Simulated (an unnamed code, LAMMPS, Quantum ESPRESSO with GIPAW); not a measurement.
# P4Si3Ca2Na4O20: which units give the 29Si lines?

The model is a phosphosilicate glass of 33 atoms, P4Si3Ca2Na4O20, relaxed by DFT. Its 29Si parameters were calculated by GIPAW (PBE, shifts against TMS).

Simulated spectrum: 29Si MAS at 15 kHz, 20 T (169.3 MHz), lines broadened by 2 ppm; rigid lattice, with dipolar and J couplings left out.

δ (ppm), intensity and a bar:
```
       21       0.00 
       12       0.00 
        3       0.05 #
        2       0.07 ##
       -5       0.08 ##
       -6       0.04 #
      -15       0.00 
      -24       0.00 
      -33       0.00 
      -41       0.00 
      -50       0.00 
      -59       0.00 
      -68       0.00 
      -77       0.00 
      -86       0.62 ###################
      -87       0.89 ###########################
      -94       0.92 ############################
      -95       0.46 ##############
      -97       1.00 ##############################
     -103       0.01 
     -113       0.00 
     -122       0.00 
     -131       0.00 
     -139       0.00 
     -148       0.00 
     -157       0.00 
     -166       0.00 
     -175       0.04 #
     -175       0.06 ##
     -182       0.06 ##
     -184       0.02 #
     -193       0.00 
     -201       0.00 
     -210       0.00 
     -219       0.00 
     -228       0.00 
     -237       0.00 
     -246       0.00 
     -255       0.00 
     -263       0.01 
     -272       0.00 
     -281       0.00 
     -290       0.00
```

Well-separated maxima, weaker and overlapping ones left out (ppm: height): 2: 0.07, -5: 0.08, -87: 0.89, -94: 0.92, -97: 1.00, -175: 0.06, -182: 0.06. Spinning sidebands lie 89 ppm apart.

| line | δ_iso (ppm) | span on the shift scale (ppm) |
| --- | --- | --- |
| 1 | -86.7 | 150.6 |
| 2 | -93.8 | 143.1 |
| 3 | -97.2 | 95.9 |

Q: Sort the Si atoms by their surroundings.

In the model: Q2: line 1; Q3: lines 2, 3. The classes stand apart in shift.

| atom | surroundings | further | mean bond (Å) | bridge angle (°) | δ_iso (ppm) |
| --- | --- | --- | --- | --- | --- |
| Si7 | Q2 | next 1 P, 1 Si | 1.663 | 128 | -86.7 |
| Si5 | Q3 | next 2 P, 1 Si | 1.655 | 133 | -93.8 |
| Si6 | Q3 | next 1 P, 2 Si | 1.650 | 142 | -97.2 |

The mean 29Si shift falls with the number of bridging anions, by 9 ppm per bridge from Q2 to Q3, the order on which Qn assignments rest, though with so few atoms angles weigh in as well. A cell this small, quenched at 20 K/ps, samples local units but gives no reliable shares of them. The k mesh (2×2×2, shifted) is coarse and was not converged for this cell. The reference line of 29Si has a scatter of 1.4 ppm.

Wall times in the study that this comes from, which may hold more runs than are used here (PBE, Na4Ca2Si3P4O20, 33 atoms, k-mesh 2×2×2, cutoff 70 Ry), all on 4 MPI ranks of Intel Xeon 6975P-C (Granite Rapids), shared host:

| program | run | wall time |
| --- | --- | --- |
| Quantum ESPRESSO's pw.x | SCF | 6.5 min |
| Quantum ESPRESSO's gipaw.x | NMR shieldings | 58 min |

Each time is that of one step. Some steps read the files of earlier runs, which need not all be listed here.

[Logs are printed without paths, hosts, clocks, repeated set-up lines and the standing remarks that a program may print on its own settings, such as how far it seeks lower states.]

[Hosts, paths, dates, database ids (printed as entryN), source tags and the programs' standing remarks are cut or masked in the printed files.]

[Where a shifted k mesh is named, it is that of the shielding runs; field gradients and relaxations by the unnamed code can have run on the unshifted mesh.]

[This study's Quantum ESPRESSO runs used a patched development version (8.0dev).]
